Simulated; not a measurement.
# Pb on Ru(0001), ontop start, 2x2 cell: work function, bands and core levels, part 2 of 4

Wanted: core-level shifts and unfolded surface bands for Pb on Ru(0001), ontop start, 2x2 cell.

DFT, PBE, plane-wave PAW, scalar-relativistic; PAW set soft_1 (the session's first sound run).

So far, work function, upper face (eV): step 2 (the clean face) 5.03; step 3 (relaxing the atoms) 4.15.

## (4) Bands by layer

The main run: bands along the zone's path, each state's share in the top and middle regions, the DOS and the planar potential. The cell holds 4 small cells, so the bands are unfolded.

input.yaml reads:

```yaml
crystal:
  lattice:
    - [5.44, 0.0, 0.0]
    - [2.72, 4.7111781966, 0.0]
    - [0.0, 0.0, 24.07]
  atoms:
    - { symbol: Pb, position: [0.1667554939, 0.1661852377, 0.6743351829] }
    - { symbol: Ru, position: [-0.0026293435, -0.002723626, 0.5763191906] }
    - { symbol: Ru, position: [0.5053107714, -0.0026977322, 0.5763276771] }
    - { symbol: Ru, position: [-0.0025675408, 0.5051557625, 0.5763365348] }
    - { symbol: Ru, position: [0.500049826, 0.4999818664, 0.5764043994] }
    - { symbol: Ru, position: [0.8344195116, 0.3327386185, 0.4895219179] }
    - { symbol: Ru, position: [0.332827055, 0.3327553178, 0.4895212809] }
    - { symbol: Ru, position: [0.8333395517, 0.833299776, 0.4874311217] }
    - { symbol: Ru, position: [0.3328424787, 0.8342818931, 0.4895281458] }
    - { symbol: Ru, position: [0.0, 0.0, 0.400498546] }
    - { symbol: Ru, position: [0.5, 0.0, 0.400498546] }
    - { symbol: Ru, position: [0.0, 0.5, 0.400498546] }
    - { symbol: Ru, position: [0.5, 0.5, 0.400498546] }
    - { symbol: Ru, position: [0.833333333, 0.333333333, 0.311591192] }
    - { symbol: Ru, position: [0.333333333, 0.333333333, 0.311591192] }
    - { symbol: Ru, position: [0.833333333, 0.833333333, 0.311591192] }
    - { symbol: Ru, position: [0.333333333, 0.833333333, 0.311591192] }
kpoints:
  mp_grid: { grid: [12, 12, 1] }
scf:
  occupations: { method: fermi_dirac, width: 0.05 }
  n_extra_bands: 17
hamiltonian:
  xc: pbe
  pseudopotentials: { kind: paw, paw: { folder: soft_1 } }
output:
  forces: true
  write_potential: true
  volumetric_format: []
  dos:
    projected:
      site_lists:
        adsorbate: [0]
        layer_1: [1, 2, 3, 4]
        layer_2: [5, 6, 7, 8]
        layer_3: [9, 10, 11, 12]
        other_layers: [13, 14, 15, 16]
    de: 0.05
    e_range: [-30, 12]
    method: { smearing: { sigma: 0.15, scheme: gaussian } }
  eigenstates:
    kpoints:
      - [0.33333333, -0.33333333, 0.0]
      - [0.25, -0.375, 0.0]
      - [0.16666667, -0.41666667, 0.0]
      - [0.08333333, -0.45833333, 0.0]
      - [0.0, 0.5, 0.0]
      - [-0.08333333, 0.45833333, 0.0]
      # [... 29 more points ...]
      - [0.25, 0.5, 0.0]
      - [0.29166667, -0.41666667, 0.0]
    e_range: [-8.0, 4.0]
    unfold:
      supercell_matrix: [[2, 0, 0], [0, 2, 0], [0, 0, 1]]
      layers:
        axis: 3
        edges: [0.145409, 0.366639, 0.443996, 0.54193, 0.625368, 0.840516]
efield:
  axis: 3
  dipole_correction: true
```

Run with:

```sh
> dft run input.yaml --threads 8 --pin off --max-ram 40960MiB --backend cuda --events-out ev --progress --plain --runs-dir out
```

Numbers of over 12 decimals in the logs are rounded to 6 here.

The program printed:

```text
[...]
Crystal: 17 atoms, lattice volume = 616.885 Å³
Basis set: ecut = 420 eV, 12027 PW (Γ), exchange–correlation on 80×80×324 points (8 copies of the dense FFT grid, shifted against one another)
Bands: 152, of which v1, the nominal top of the filled ones, is band 135 counted from 1 (134 counted from 0)
Symmetry: 1 space group operations
[...]
k-points: 74 of 144 (time reversal used)
[...]
SCF iter   1: F=—  HF=-105971.556294 eV  |F-HF|=—  |Δ(HF+E_count)|=         —  Δρ=6.85e-2  dr2=4.44e1  ethr=3.10e-3  p=0.000 e·Å  D=2.30e-7 V/Å  ΔV_dip=-0.00 eV  dr2_dipole=8.45e-2  V_vac-E_F(+/−)=5.89/5.89 eV  ⟨swp⟩=7.5  Hψ=49331  notcnv=0
[...]
SCF iter   6: F=—  HF=-105961.122249 eV  |F-HF|=—  |Δ(HF+E_count)|=   1.40e-3  Δρ=3.45e-4  dr2=7.03e-4  ethr=2.77e-6  p=0.135 e·Å  D=3.96e-2 V/Å  ΔV_dip=-0.95 eV  dr2_dipole=8.32e-5  V_vac-E_F(+/−)=4.18/5.14 eV  ⟨swp⟩=3.0  Hψ=21040  notcnv=0  defer=1
[...]
SCF iter   8: F=—  HF=-105961.122176 eV  |F-HF|=—  |Δ(HF+E_count)|=   1.09e-3  Δρ=2.43e-5  dr2=4.34e-6  ethr=2.81e-8  p=0.133 e·Å  D=3.89e-2 V/Å  ΔV_dip=-0.94 eV  dr2_dipole=2.80e-9  V_vac-E_F(+/−)=4.17/5.10 eV  ⟨swp⟩=2.4  Hψ=17421  notcnv=0  defer=1
[...]
SCF 1 converged in 10 iterations: F = -105961.122179 eV  dr2 = 9.58e-8
[...]
SCF converged after 10 iterations
[...]
```

Wall time 9.4 s (1 × NVIDIA GB200 with 8 threads of Arm Neoverse V2, shared host); peak memory 4.6 GiB; 42 s of CPU time.

Numbers from this step:

- free energy: -105961.1222 eV
- energy at zero smearing: -105961.0440 eV
- smearing term TS: 0.1564 eV
- Fermi energy: 5.995 eV
- share of occupied states in no projected shell: 0.0121 of the occupied states in the window
- DOS at the Fermi level: 19.46 states/eV/cell
- work function, upper face: 4.166 eV
- work function, lower face: 5.101 eV

A(k,E), total over k along the path and E. Zero: Fermi level.

Ten even steps from '_' (0.07 eV⁻¹) to '@' (6.45 eV⁻¹), each cell a mean:
```
====--::::--++--------==**++----------++##++------====++++==
====--::..::--==------======----::::--**++--::::::--::--====
....::--::::--------==++++++++----==++++==----------::......
....::::--============--::--==----++++==--::::::::----::::..
::::::::::----++++++==========++++++==--::::......::--::::::
----::....::--==++**++------==++**++==------======--====----
::--==========++++##**++++++**####****====++==------------::
******##**====++####%%@@@@@@%%##%%##**++==::....::::----++**
##++====++**++==++%%@@@@@@@@%%%%**++****==--::::::::----++##
++++======++****++++##@@@@@@%%**++==--::::--------------++++
::--==============++++--::--==++==--::............::--++--::
====--============--....__....::======--::::::..::::----====
****++==------++--..____________..--====--::::::::::--++++**
++++++++++++++--::..____________::------============++==++**
----======++====::::..________::::::----------------::------
::::----==----::----::::....::------==--::::::::::::==--::::
..........__......::------------::..::--====------++==::....
______________......::::::::::..........::====++==::..______
________________....__........__....________......__________
__________________....______....____________________________
____________________..........______________________________
________________________....________________________________
```
Columns: k along the path (Å⁻¹) from 0 to 3.64; rows upwards: E (eV) from -7.7 to 0.981.

A(k,E), top over k along the path and E. Zero: Fermi level.

Ten even steps from '_' (0.001 eV⁻¹) to '@' (0.223 eV⁻¹), each cell a mean:
```
::----::::--::--------==++++------==++==--==******++==----::
++++--::::::::::::--++******++==::::::--++**++==++++++++++++
----++++++--::----++++##@@%%**++++++==++**++**##**====------
::--==##%%##****##**%%@@%%@@@@************####++**++==----::
--------++%%@@%%####%%==----####++****++**++--::::==--::----
::......::==**####%%++========##**====++**============--::::
......::::::--==++++++++****++++##++++**++++==----------::..
::--==++==--::--==----::::::----++####++==::........::::--::
++====--------------::::::::::--==++++++--::..........::==++
--::::::--==++++--::::::::::::::::----::................::--
........::--==--::....________............__________........
____................__________............____________......
______________......__________............____________..____
__________________..................................________
____________________............____________________________
____________________............____________________________
____________________..........______________________________
______________________......________________________________
____________________________________________________________
____________________________________________________________
______________________........______________________________
________________________..__________________________________
```
Columns: k along the path (Å⁻¹) from 0 to 3.64; rows upwards: E (eV) from -7.7 to 0.981.

A(k,E), middle over k along the path and E. Zero: Fermi level.

Ten even steps from '0' (0.02 eV⁻¹) to '9' (2.47 eV⁻¹), each cell a mean:
```
222112221112322221124322222232
221101111122222111123111111222
011111111122222112232111111100
111122221121111112331111111111
111111222222332222321101111111
221101223222222223211122222222
012222344332222343322322221110
011233235544444465333110111110
111122223676766743453211111111
222222233369998433212222322222
112322222443234532110000112321
333222224310001243321111112233
664322343100000013322111122356
555555531000000011222222222355
334445442100000011211111111333
233444323210001123332111114432
111111121211111221244432354211
000000011122222112213455531000
000000001101211011000111100000
000000000110001110000000000000
000000000011111000000000000000
000000000000110000000000000000
```
Columns: k along the path (Å⁻¹) from 0 to 3.64; rows upwards: E (eV) from -7.7 to 0.981.

A(k,E), bottom over k along the path and E. Zero: Fermi level.

Ten even steps from '_' (0.01 eV⁻¹) to '@' (2.38 eV⁻¹), each cell a mean:
```
==--::....::==::::::::--++==------::::==++--::::::--========
------::....::==::::----====--::....--++--::::::::::..::----
......::--::::----::--++++++==----==++--==----------::......
........--========--==--::::------++==----::....::----::....
..::::::::::::==++++==--------++++==----::........::--::::..
............::::==**==--::::--++++------::::------::--==::..
::==++==----------++**++++++++****++++------::::::::::--==--
@@%%##%%**------==++##%%@@@@##++++++==--::........::::==**@@
++==----==**======++++++**++++++--------::::......::::--==++
--==------++**++==------------------::......::::::::::--==--
..::------------::::..........::::::....__________..::--::..
::::::::------::::..__________..::::--::::........::::::::::
------::::..::--..______________..::::----::::::::::::------
--::::::::::::..::..____________..::::::----------====--::--
....::::::::::::::::..________..::..::::----------::........
__..............::::::......::::::::........::::..........__
__________________..::--------::..____................______
____________________....::::..____________........__________
____________________________________________________________
____________________________________________________________
____________________________________________________________
____________________________________________________________
```
Columns: k along the path (Å⁻¹) from 0 to 3.64; rows upwards: E (eV) from -7.7 to 0.981.

Peaks of A(k,E) at the labelled points: for each region the eleven nearest the zero at most, each over 6 % of that point's highest, less those above the energy where the solved bands run out; weight and spread sum the levels within three half widths or 0.3 eV, so near peaks share levels. Peaks of the spectral function, the first 40 of 89 rows:

| point | weight on | E (eV) | A (1/eV) | weight near the peak | rms spread of levels (eV) |
| --- | --- | --- | --- | --- | --- |
| K | total | -5.2 | 2.031 | 1.01 | 0.038 |
| K | total | -4.44 | 4.285 | 3.993 | 0.264 |
| K | total | -3.8 | 5.415 | 4.006 | 0.18 |
| K | total | -2.6 | 4.512 | 5.931 | 0.259 |
| K | total | -2.24 | 5.195 | 5.873 | 0.254 |
| K | total | -1.1 | 2.336 | 2.135 | 0.258 |
| K | total | -0.64 | 2.196 | 2.144 | 0.252 |
| K | total | 0.66 | 3.93 | 3.901 | 0.265 |
| K | top | -3.84 | 0.029 | 0.021 | 0.261 |
| K | top | -2.28 | 0.144 | 0.12 | 0.258 |
| K | top | -0.96 | 0.073 | 0.073 | 0.296 |
| K | top | -0.54 | 0.067 | 0.074 | 0.258 |
| K | top | 0.4 | 0.142 | 0.117 | 0.191 |
| K | middle | -5.2 | 0.844 | 0.44 | 0.04 |
| K | middle | -4.46 | 1.623 | 1.09 | 0.132 |
| K | middle | -3.84 | 2.084 | 1.621 | 0.217 |
| K | middle | -2.62 | 0.913 | 0.593 | 0.164 |
| K | middle | -1.12 | 0.726 | 0.627 | 0.247 |
| K | middle | -0.64 | 0.504 | 0.627 | 0.244 |
| K | middle | 0.72 | 0.718 | 0.735 | 0.273 |
| K | bottom | -5.18 | 0.278 | 0.12 | 0.018 |
| K | bottom | -4.22 | 0.832 | 1.078 | 0.299 |
| K | bottom | -3.78 | 0.95 | 0.763 | 0.21 |
| K | bottom | -2.58 | 1.287 | 2.504 | 0.245 |
| K | bottom | -2.02 | 3.171 | 2.495 | 0.243 |
| K | bottom | -1.12 | 0.442 | 0.401 | 0.23 |
| K | bottom | -0.64 | 0.586 | 0.405 | 0.231 |
| K | bottom | 0.64 | 1.534 | 1.173 | 0.196 |
| Γ | total | -7.34 | 1.647 | 0.956 | 0 |
| Γ | total | -6.18 | 2.06 | 1.978 | 0.218 |
| Γ | total | -5.74 | 2.425 | 2.95 | 0.303 |
| Γ | total | -5.5 | 2.302 | 1.998 | 0.168 |
| Γ | total | -2.62 | 7.723 | 7.988 | 0.273 |
| Γ | total | -2 | 7.045 | 6.945 | 0.291 |
| Γ | total | -0.84 | 3.894 | 2.048 | 0.069 |
| Γ | total | 0.18 | 4.83 | 3.095 | 0.179 |
| Γ | top | -7.34 | 0.052 | 0.031 | 0 |
| Γ | top | -5.74 | 0.045 | 0.039 | 0.24 |
| Γ | top | -4.96 | 0.036 | 0.048 | 0.386 |
| Γ | top | -4.52 | 0.043 | 0.036 | 0.225 |

The DOS has structure finer than the step of the table below, so its rows give means over 1 eV, whole bins alone (the curve runs from -18.5 to 0.725 eV). Peaks (eV: height): total -16.5: 34.8, -4.4: 24.5, -2.7: 29.3, -2.0: 34.1; Ru 4d -5.2: 18.1, -4.1: 22.0, -2.7: 27.2, -2.0: 31.4; Ru 5s -5.1: 3.59, -4.5: 2.59, -3.4: 1.43, -1.7: 2.15; Ru 5p* -4.1: 0.494, -1.8: 0.801, -0.4: 0.647, 0.5: 0.509; Pb 6p -0.4: 1.24.

* holds the states left over by the projection beside any projected weight of its own. Table of DOS by E, zero at the Fermi level; means over each step; values in states/eV/cell:

| E (eV) | total | Ru 4d | Ru 5s | Ru 5p* | Pb 6p | Pb 6s | Pb 5d |
| --- | --- | --- | --- | --- | --- | --- | --- |
| -17 | 4.41 | 0.00738 | 0.00292 | 4.2e-4 | 1.7e-4 | 5.3e-6 | 4.40 |
| -16 | 5.59 | 0.0111 | 0.00425 | 6.7e-4 | 2.2e-4 | 1.1e-5 | 5.57 |
| -15 | 0 | 0 | 0 | 0 | 0 | 0 | 0 |
| -14 | 0 | 0 | 0 | 0 | 0 | 0 | 0 |
| -13 | 0 | 0 | 0 | 0 | 0 | 0 | 0 |
| -12 | 0 | 0 | 0 | 0 | 0 | 0 | 0 |
| -11 | 0 | 0 | 0 | 0 | 0 | 0 | 0 |
| -10 | 0 | 0 | 0 | 0 | 0 | 0 | 0 |
| -9 | 0.0430 | 0.00270 | 0.00976 | 2.5e-4 | 3.1e-4 | 0.0299 | 0 |
| -8 | 1.96 | 0.144 | 0.301 | 0.0135 | 0.0136 | 1.49 | 0.00139 |
| -7 | 0.816 | 0.0248 | 0.737 | 0.0209 | 4.3e-4 | 0.0326 | 0 |
| -6 | 7.87 | 5.70 | 2.01 | 0.115 | 0.00641 | 0.0341 | 5.7e-4 |
| -5 | 19.2 | 16.0 | 2.76 | 0.304 | 0.0367 | 0.0645 | 0.00207 |
| -4 | 21.2 | 19.3 | 1.37 | 0.425 | 0.0641 | 0.0435 | 0.00330 |
| -3 | 21.0 | 19.4 | 1.02 | 0.357 | 0.195 | 0.0567 | 0.00376 |
| -2 | 29.4 | 26.9 | 1.40 | 0.612 | 0.457 | 0.0637 | 0.00543 |
| -1 | 20.1 | 17.5 | 1.22 | 0.566 | 0.754 | 0.0426 | 0.00255 |
| 0 | 19.7 | 17.3 | 1.06 | 0.505 | 0.832 | 0.0191 | 0.00177 |

Sums over each group's atoms; a table of it gives point samples, which can step over narrow peaks. DOS of the group against E, zero at the Fermi level; 7 of 11 lines; values in states/eV:

| E (eV) | other layers: Ru 4d | layer 1: Ru 4d | layer 3: Ru 4d | layer 2: Ru 4d | other layers: Ru 5s | layer 1: Ru 5s | layer 3: Ru 5s |
| --- | --- | --- | --- | --- | --- | --- | --- |
| -17.0 | 0 | 1.1e-4 | 0 | 0 | 0 | 4.5e-5 | 0 |
| -16.5 | 0 | 0.0449 | 0 | 9.9e-5 | 0 | 0.0173 | 5.0e-6 |
| -16.0 | 0 | 7.0e-5 | 0 | 0 | 0 | 2.5e-5 | 0 |
| -15.5 | 0 | 0 | 0 | 0 | 0 | 0 | 0 |
| -15.0 | 0 | 0 | 0 | 0 | 0 | 0 | 0 |
| -14.5 | 0 | 0 | 0 | 0 | 0 | 0 | 0 |
| -14.0 | 0 | 0 | 0 | 0 | 0 | 0 | 0 |
| -13.5 | 0 | 0 | 0 | 0 | 0 | 0 | 0 |
| -13.0 | 0 | 0 | 0 | 0 | 0 | 0 | 0 |
| -12.5 | 0 | 0 | 0 | 0 | 0 | 0 | 0 |
| -12.0 | 0 | 0 | 0 | 0 | 0 | 0 | 0 |
| -11.5 | 0 | 0 | 0 | 0 | 0 | 0 | 0 |
| -11.0 | 0 | 0 | 0 | 0 | 0 | 0 | 0 |
| -10.5 | 0 | 0 | 0 | 0 | 0 | 0 | 0 |
| -10.0 | 0 | 0 | 0 | 0 | 0 | 0 | 0 |
| -9.5 | 0 | 0 | 0 | 0 | 0 | 0 | 0 |
| -9.0 | 0 | 0 | 0 | 0 | 0 | 9.0e-6 | 0 |
| -8.5 | 2.6e-5 | 0.0647 | 2.4e-4 | 0.00171 | 4.0e-4 | 0.185 | 0.00418 |
| -8.0 | 1.9e-5 | 0.190 | 3.5e-4 | 0.00589 | 7.8e-5 | 0.314 | 0.00116 |
| -7.5 | 9.8e-5 | 0.00110 | 7.5e-4 | 7.9e-4 | 0.0150 | 0.00374 | 0.0628 |
| -7.0 | 0.00351 | 0.00894 | 0.00443 | 0.00521 | 0.0890 | 0.0365 | 0.385 |
| -6.5 | 0.0140 | 0.0198 | 0.0194 | 0.0213 | 0.0925 | 0.0634 | 0.428 |
| -6.0 | 0.224 | 0.333 | 1.46 | 1.70 | 0.197 | 0.163 | 0.759 |
| -5.5 | 1.45 | 1.91 | 5.68 | 5.94 | 0.547 | 0.498 | 0.994 |
| -5.0 | 2.35 | 2.93 | 5.59 | 5.81 | 0.885 | 0.863 | 0.740 |
| -4.5 | 4.58 | 4.72 | 4.67 | 4.34 | 0.713 | 0.614 | 0.494 |
| -4.0 | 4.65 | 4.87 | 6.00 | 5.64 | 0.277 | 0.314 | 0.246 |
| -3.5 | 4.22 | 3.82 | 4.21 | 4.04 | 0.379 | 0.341 | 0.277 |
| -3.0 | 3.83 | 4.31 | 4.46 | 4.41 | 0.190 | 0.240 | 0.136 |
| -2.5 | 5.89 | 6.79 | 5.65 | 5.81 | 0.319 | 0.287 | 0.190 |
| -2.0 | 9.45 | 8.72 | 6.01 | 6.15 | 0.349 | 0.425 | 0.250 |
| -1.5 | 7.65 | 6.93 | 5.31 | 5.02 | 0.653 | 0.564 | 0.293 |
| -1.0 | 4.99 | 4.45 | 2.90 | 2.97 | 0.517 | 0.372 | 0.177 |
| -0.5 | 5.93 | 5.39 | 3.44 | 3.55 | 0.593 | 0.317 | 0.207 |
| 0.0 | 5.71 | 4.83 | 3.35 | 3.24 | 0.432 | 0.240 | 0.153 |
| 0.5 | 4.77 | 3.93 | 3.96 | 3.41 | 0.364 | 0.230 | 0.150 |

(Continued in part 3 of 4.)

[Logs are printed without paths, hosts, clocks, repeated set-up lines and the standing remarks that a program may print on its own settings, such as how far it seeks lower states.]

[Hosts, paths, dates, database ids (printed as entryN), source tags and the programs' standing remarks are cut or masked in the printed files.]

[Maps of the electrostatic potential energy from the program leave out the sawtooth potential of an applied field or a dipole correction, so their vacuum need not be flat; work functions include it.]
